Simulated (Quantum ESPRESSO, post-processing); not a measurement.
# 1T-MgI2, 1 layer: solver and mixing choices, part 3 of 3

Aim: which eigensolver and mixing brings 1T-MgI2, 1 layer to self-consistency fastest, and whether the result stays the same.

Quantum ESPRESSO 7.5; plane-wave DFT, PBE, GBRV ultrasoft pseudopotentials.

So far. Step 7 (SCF with pw.x: david, local-TF mixing, beta 0.2 …): Counted from each run's own zero (the valence top), the vacuum level differs from the first run's by -2 meV. Step 8 (Ground state: david, local-TF mixing, beta 0.4, history …): Counted from each run's own zero (the valence top), the vacuum level differs from the first run's by -2 meV.

## (9) Ground state: cg, local-TF mixing, beta 0.4, history 8

Contents of c7.in:

```
&control
  prefix = 'c7'
  outdir = './out'
  pseudo_dir = './pseudo'
  calculation = 'scf'
  tprnfor = .true.
/
&system
  ibrav = 0
  nat = 3
  ntyp = 2
  ecutwfc = 40
  ecutrho = 200
  occupations = 'smearing'
  smearing = 'fd'
  degauss = 0.004
  assume_isolated = 'esm'
  esm_bc = 'bc1'
/
&electrons
  conv_thr = 1e-07
  mixing_beta = 0.4
  electron_maxstep = 80
  mixing_mode = 'local-TF'
  diagonalization = 'cg'
  mixing_ndim = 8
/
ATOMIC_SPECIES
  I   126.9045  i_pbe_v1.uspp.F.UPF
  Mg  24.3050  mg_pbe_v1.4.uspp.F.UPF
CELL_PARAMETERS angstrom
  4.20000000000000 0.00000000000000 0.00000000000000
  -2.10000000000000 3.63730669589464 0.00000000000000
  0.00000000000000 0.00000000000000 19.59210358589312
ATOMIC_POSITIONS crystal
  I   0.666666666667 0.333333333333 -0.066151742577
  Mg  0.000000000000 0.000000000000 0.000000000000
  I   0.333333333333 0.666666666667 0.066151742577
K_POINTS automatic
  6 6 1 0 0 0
```

Started as:

```sh
$ OMP_NUM_THREADS=1 mpirun -n 4 pw.x -nk 2 -in c7.in > c7.out
```

Output:

```text
[banner, memory and clock lines left out]
Program PWSCF v.7.5 starts
[...]
Message from routine setup:
[...]
number of electrons       =        24.00
     number of Kohn-Sham states=           16
     kinetic-energy cutoff     =      40.0000  Ry
     charge density cutoff     =     200.0000  Ry
[...]
number of k points=     7  Fermi-Dirac smearing, width (Ry)=  0.0040
[...]
Dense  grid:    96425 G-vectors     FFT dimensions: (  36,  36, 180)
[...]
negative rho (up, down):  5.597E-04 0.000E+00
     Starting wfcs are   13 randomized atomic wfcs +    3 random wfcs
[...]
negative rho (up, down):  1.821E-04 0.000E+00
[...]
estimated scf accuracy    <       0.06742843 Ry
[...]
negative rho (up, down):  6.838E-06 0.000E+00
[...]
estimated scf accuracy    <       0.04031514 Ry
[...]
negative rho (up, down):  4.175E-05 0.000E+00
[...]
estimated scf accuracy    <       0.00272669 Ry
[...]
negative rho (up, down):  2.169E-04 0.000E+00
[...]
estimated scf accuracy    <       0.00065616 Ry
[...]
negative rho (up, down):  3.579E-04 0.000E+00
[...]
estimated scf accuracy    <       0.00004622 Ry
[...]
negative rho (up, down):  5.227E-04 0.000E+00
[...]
estimated scf accuracy    <       0.00001311 Ry
[...]
negative rho (up, down):  5.704E-04 0.000E+00
[...]
estimated scf accuracy    <       0.00000560 Ry
[...]
negative rho (up, down):  4.035E-04 0.000E+00
[...]
estimated scf accuracy    <       0.00000209 Ry
[...]
negative rho (up, down):  2.345E-04 0.000E+00
[...]
estimated scf accuracy    <       0.00000093 Ry
[...]
negative rho (up, down):  1.065E-04 0.000E+00
[...]
the Fermi energy is    -4.9025 ev
!    total energy              =    -256.79892007 Ry
     estimated scf accuracy    <       0.00000009 Ry
     smearing contrib. (-TS)   =      -0.00000000 Ry
     internal energy E=F+TS    =    -256.79892007 Ry
[...]
one-electron contribution =     222.00984295 Ry
     hartree contribution      =    -115.53974687 Ry
     xc contribution           =    -114.00525771 Ry
     ewald contribution        =    -249.26375844 Ry
     convergence has been achieved in  10 iterations
     negative rho (up, down):  1.065E-04 0.000E+00
[...]
Total force =     0.132775     Total SCF correction =     0.000265
[...]
```

It took 17 s on 4 MPI ranks of Intel Xeon Platinum 8259CL at 2.50GHz (Skylake/Cascade Lake), shared host; peak memory 0.6 GiB.

This step gave:

```
Fermi energy                                                   : -4.902 eV
valence top, on the run's zero                                 : -6.277 eV
conduction bottom, on the run's zero                           : -2.736 eV
gap by band count                                              : 3.541 eV
vacuum line at the lower end of the cell, over the valence top : 6.277 eV
vacuum line at the upper end of the cell, over the valence top : 6.277 eV
```

The program's own clock; routines nest. Time by routine:

| routine | wall time (s) | calls |
| --- | --- | --- |
| PWSCF | 16.64 | 1 |
| electrons | 14.69 | 1 |
| c_bands | 5.96 | 11 |
| ccgdiagg | 5.04 | 44 |
| h_psi | 4.16 | 1907 |
| hs_1psi | 3.89 | 1867 |
| sum_band | 3.25 | 11 |
| vloc_psi | 2.7 | 1907 |
| mix_rho | 2.64 | 11 |
| fftw | 2.33 | 5718 |
| newd | 2.32 | 11 |
| init_run | 1.34 | 1 |
| ffts | 1.18 | 1129 |
| calbec | 1.06 | 3834 |

Counted from each run's own zero (the valence top), the vacuum level differs from the first run's by -8 meV.

## (10) SCF with pw.x: ppcg, local-TF mixing, beta 0.4, history 8

c8.in, as its differences from the input of step 9:

```diff
@@ -1,3 +1,3 @@
 &control
-  prefix = 'c7'
+  prefix = 'c8'
   outdir = './out'
@@ -24,3 +24,3 @@
   mixing_mode = 'local-TF'
-  diagonalization = 'cg'
+  diagonalization = 'ppcg'
   mixing_ndim = 8
```

Started as:

```sh
$ OMP_NUM_THREADS=1 mpirun -n 4 pw.x -nk 2 -in c8.in > c8.out
```

Output:

```text
[banner, memory and clock lines left out]
Program PWSCF v.7.5 starts

          URL

 %%%%%%%%%%%%%%%%%%%%%%%%%%%%%%%%%%%%%%%%%%%%%%%%%%%%%%%%%%%%%%%%%%%%%%%%%%%%%%
     Error in routine iosys (1):
     PPCG diagonalization not supported anymore (Dec. 2024)
 %%%%%%%%%%%%%%%%%%%%%%%%%%%%%%%%%%%%%%%%%%%%%%%%%%%%%%%%%%%%%%%%%%%%%%%%%%%%%%

     stopping ...
[the rest left out]
```

Elapsed: 0.7 s, on 4 MPI ranks; peak memory 0.09 GiB.

The input was rejected at the start.

The fault put into the input: an eigensolver that this release has dropped (electrons.diagonalization = "ppcg").

The message: “iosys (1): PPCG diagonalization not supported anymore (Dec. 2024)”. This release no longer has that solver; david, paro or rmm-davidson serve.

## (11) Self-consistent run: paro, local-TF mixing, beta 0.4, history 8

c9.in, as its differences from the input of step 10:

```diff
@@ -1,3 +1,3 @@
 &control
-  prefix = 'c8'
+  prefix = 'c9'
   outdir = './out'
@@ -24,3 +24,3 @@
   mixing_mode = 'local-TF'
-  diagonalization = 'ppcg'
+  diagonalization = 'paro'
   mixing_ndim = 8
```

Started as:

```sh
$ OMP_NUM_THREADS=1 mpirun -n 4 pw.x -nk 2 -in c9.in > c9.out
```

Output:

```text
[banner, memory and clock lines left out]
Program PWSCF v.7.5 starts
[...]
Message from routine setup:
[...]
number of electrons       =        24.00
     number of Kohn-Sham states=           16
     kinetic-energy cutoff     =      40.0000  Ry
     charge density cutoff     =     200.0000  Ry
[...]
number of k points=     7  Fermi-Dirac smearing, width (Ry)=  0.0040
[...]
Dense  grid:    96425 G-vectors     FFT dimensions: (  36,  36, 180)
[...]
negative rho (up, down):  5.597E-04 0.000E+00
     Starting wfcs are   13 randomized atomic wfcs +    3 random wfcs
[...]
negative rho (up, down):  1.835E-04 0.000E+00
[...]
estimated scf accuracy    <       0.06697605 Ry
[...]
negative rho (up, down):  3.337E-06 0.000E+00
[...]
estimated scf accuracy    <       0.04308348 Ry
[...]
negative rho (up, down):  3.308E-06 0.000E+00
[...]
estimated scf accuracy    <       0.00373135 Ry
[...]
negative rho (up, down):  1.973E-04 0.000E+00
[...]
estimated scf accuracy    <       0.00162495 Ry
[...]
negative rho (up, down):  4.173E-04 0.000E+00
[...]
estimated scf accuracy    <       0.00010115 Ry
[...]
negative rho (up, down):  7.876E-04 0.000E+00
[...]
estimated scf accuracy    <       0.00001977 Ry
[...]
negative rho (up, down):  8.579E-04 0.000E+00
[...]
estimated scf accuracy    <       0.00000534 Ry
[...]
negative rho (up, down):  7.010E-04 0.000E+00
[...]
estimated scf accuracy    <       0.00000398 Ry
[...]
negative rho (up, down):  5.035E-04 0.000E+00
[...]
estimated scf accuracy    <       0.00000110 Ry
[...]
negative rho (up, down):  1.599E-04 0.000E+00
[...]
estimated scf accuracy    <       0.00000058 Ry
[...]
negative rho (up, down):  1.065E-04 0.000E+00
[...]
the Fermi energy is    -4.9073 ev
!    total energy              =    -256.79892009 Ry
     estimated scf accuracy    <       0.00000004 Ry
     smearing contrib. (-TS)   =      -0.00000000 Ry
     internal energy E=F+TS    =    -256.79892009 Ry
[...]
one-electron contribution =     222.00646968 Ry
     hartree contribution      =    -115.53617410 Ry
     xc contribution           =    -114.00545723 Ry
     ewald contribution        =    -249.26375844 Ry
     convergence has been achieved in  11 iterations
     negative rho (up, down):  1.065E-04 0.000E+00
[...]
Total force =     0.132756     Total SCF correction =     0.000334
[...]
```

Run time: 30 s. Hardware: 4 MPI ranks; peak memory 0.6 GiB.

Read from the output:

```
Fermi energy                                                   : -4.907 eV
valence top, on the run's zero                                 : -6.284 eV
conduction bottom, on the run's zero                           : -2.742 eV
vacuum line at the lower end of the cell, over the valence top : 6.284 eV
vacuum line at the upper end of the cell, over the valence top : 6.284 eV
```

The program's own clock; routines nest. Time by routine:

| routine | wall time (s) | calls |
| --- | --- | --- |
| PWSCF | 29.69 | 1 |
| electrons | 27.62 | 1 |
| c_bands | 17.17 | 12 |
| paro_k | 15.8 | 48 |
| h_psi | 10.67 | 1461 |
| vloc_psi | 8.13 | 1461 |
| fftw | 6.91 | 15582 |
| sum_band | 3.92 | 12 |
| mix_rho | 3.22 | 12 |
| newd | 2.73 | 12 |
| calbec | 1.57 | 1525 |
| h_psi:calbec | 1.46 | 1461 |
| ffts | 1.45 | 1254 |
| init_run | 1.37 | 1 |

Counted from each run's own zero (the valence top), the vacuum level differs from the first run's by -1 meV.

## (12) SCF with pw.x: rmm-davidson, local-TF mixing, beta 0.4, history 8

c10.in, as its differences from the input of step 11:

```diff
@@ -1,3 +1,3 @@
 &control
-  prefix = 'c9'
+  prefix = 'c10'
   outdir = './out'
@@ -24,3 +24,3 @@
   mixing_mode = 'local-TF'
-  diagonalization = 'paro'
+  diagonalization = 'rmm-davidson'
   mixing_ndim = 8
```

Started as:

```sh
$ OMP_NUM_THREADS=1 mpirun -n 4 pw.x -nk 2 -in c10.in > c10.out
```

Output:

```text
[banner, memory and clock lines left out]
Program PWSCF v.7.5 starts
[...]
Message from routine setup:
[...]
number of electrons       =        24.00
     number of Kohn-Sham states=           16
     kinetic-energy cutoff     =      40.0000  Ry
     charge density cutoff     =     200.0000  Ry
[...]
number of k points=     7  Fermi-Dirac smearing, width (Ry)=  0.0040
[...]
Dense  grid:    96425 G-vectors     FFT dimensions: (  36,  36, 180)
[...]
negative rho (up, down):  5.597E-04 0.000E+00
     Starting wfcs are   13 randomized atomic wfcs +    3 random wfcs
[...]
negative rho (up, down):  2.315E-04 0.000E+00
[...]
estimated scf accuracy    <       0.06958234 Ry
[...]
negative rho (up, down):  1.687E-05 0.000E+00
[...]
estimated scf accuracy    <       0.04500564 Ry
[...]
negative rho (up, down):  1.704E-05 0.000E+00
[...]
estimated scf accuracy    <       0.00444388 Ry
[...]
negative rho (up, down):  9.653E-05 0.000E+00
[...]
estimated scf accuracy    <       0.00190394 Ry
[...]
negative rho (up, down):  2.096E-04 0.000E+00
[...]
estimated scf accuracy    <       0.00019383 Ry
[...]
negative rho (up, down):  1.809E-04 0.000E+00
[...]
estimated scf accuracy    <       0.00003146 Ry
[...]
negative rho (up, down):  2.161E-04 0.000E+00
[...]
estimated scf accuracy    <       0.00000980 Ry
[...]
negative rho (up, down):  1.955E-04 0.000E+00
[...]
estimated scf accuracy    <       0.00000145 Ry
[...]
negative rho (up, down):  1.678E-04 0.000E+00
[...]
estimated scf accuracy    <       0.00000028 Ry
[...]
negative rho (up, down):  1.592E-04 0.000E+00
[...]
estimated scf accuracy    <       0.00000016 Ry
[...]
negative rho (up, down):  1.226E-04 0.000E+00
[...]
estimated scf accuracy    <       0.00000012 Ry
[...]
negative rho (up, down):  1.065E-04 0.000E+00
[...]
the Fermi energy is    -4.9076 ev
!    total energy              =    -256.79892010 Ry
     estimated scf accuracy    <          9.5E-09 Ry
     smearing contrib. (-TS)   =      -0.00000000 Ry
     internal energy E=F+TS    =    -256.79892010 Ry
[...]
one-electron contribution =     222.00833611 Ry
     hartree contribution      =    -115.53820934 Ry
     xc contribution           =    -114.00528843 Ry
     ewald contribution        =    -249.26375844 Ry
     convergence has been achieved in  12 iterations
     negative rho (up, down):  1.065E-04 0.000E+00
[...]
Total force =     0.132801     Total SCF correction =     0.000007
[...]
```

The job ended after 19 s (4 MPI ranks; peak memory 0.65 GiB).

Read from the output:

* Fermi energy: -4.908 eV
* valence top, on the run's zero: -6.283 eV
* vacuum line at the lower end of the cell, over the valence top: 6.283 eV
* vacuum line at the upper end of the cell, over the valence top: 6.283 eV

The program's own clock; routines nest. Time by routine:

| routine | wall time (s) | calls |
| --- | --- | --- |
| PWSCF | 18.36 | 1 |
| electrons | 16.36 | 1 |
| c_bands | 5.92 | 13 |
| sum_band | 3.91 | 13 |
| h_psi | 3.85 | 447 |
| mix_rho | 3.2 | 13 |
| vloc_psi | 3.04 | 447 |
| fftw | 2.83 | 6908 |
| newd | 2.71 | 13 |
| crmmdiagg | 1.77 | 32 |
| ffts | 1.43 | 1379 |
| init_run | 1.38 | 1 |
| wfcrot | 0.85 | 36 |
| v_of_rho | 0.82 | 13 |

Counted from each run's own zero (the valence top), the vacuum level differs from the first run's by -2 meV.

## (13) The series side by side

All levels:

| level | vacuum level over the valence top (eV) | its change from the first (meV) | energy from the first (meV an atom) | SCF iterations | wall time (s) | peak memory (GiB) | CPU time (s) |
| --- | --- | --- | --- | --- | --- | --- | --- |
| david, local-TF mixing, beta 0.4, history 8 | 6.285 | 0 | 0 | 17 | 29.61 | 0.65 | 117.5 |
| david, plain mixing, beta 0.4, history 8 | 6.285 | 0.215 | 4.54e-5 | 11 | 16.78 | 0.61 | 66.15 |
| david, plain mixing, beta 0.7, history 8 | 6.284 | -1.15 | 3.63e-4 | 10 | 15.33 | 0.49 | 60.48 |
| david, TF mixing, beta 0.4, history 8 | 6.291 | 5.675 | 0 | 16 | 21.5 | 0.63 | 85.14 |
| david, local-TF mixing, beta 0.7, history 8 | 6.281 | -3.57 | 7.71e-4 | 11 | 19.04 | 0.62 | 75.28 |
| david, local-TF mixing, beta 0.2, history 8 | 6.283 | -2.065 | 4.54e-5 | 17 | 25.73 | 0.64 | 102 |
| david, local-TF mixing, beta 0.4, history 4 | 6.283 | -2.288 | 0 | 14 | 23.29 | 0.51 | 92.29 |
| cg, local-TF mixing, beta 0.4, history 8 | 6.277 | -7.655 | 9.07e-5 | 10 | 17.36 | 0.6 | 68.58 |
| paro, local-TF mixing, beta 0.4, history 8 | 6.284 | -1.322 | 0 | 11 | 30.4 | 0.6 | 120.7 |
| rmm-davidson, local-TF mixing, beta 0.4, history 8 | 6.283 | -1.702 | -4.54e-5 | 12 | 19.07 | 0.65 | 75.42 |

## (14) What came out

```json
{
 "fastest": "david, plain mixing, beta 0.7, history 8: 15 s, 10 iterations",
 "slowest that converged": "paro, local-TF mixing, beta 0.4, history 8: 30 s, 11 iterations",
 "fewest iterations": "david, plain mixing, beta 0.7, history 8: 10",
 "largest change of the vacuum level": "8 meV"
}
```

The fastest choice is david, plain mixing, beta 0.7, history 8: 15 s, 10 iterations. The converged runs took 10 to 17 iterations and agree within 13 meV in the vacuum level; counts also move with the parallel layout and the random start, so differences of a few iterations rank nothing. Refused or stopped by an error: ppcg, local-TF mixing, beta 0.4, history 8. The times come from a shared host and are rough. Peak memory is sampled during the run and can miss the peak. The geometry is as built, not relaxed.

[Logs are printed without paths, hosts, clocks, repeated set-up lines and the standing remarks that a program may print on its own settings, such as how far it seeks lower states.]

[Hosts, paths, dates, database ids (printed as entryN), source tags and the programs' standing remarks are cut or masked in the printed files.]

[Maps of the electrostatic potential energy from the unnamed code leave out the sawtooth potential of an applied field or a dipole correction, so their vacuum need not be flat; planar profiles and work functions include it.]
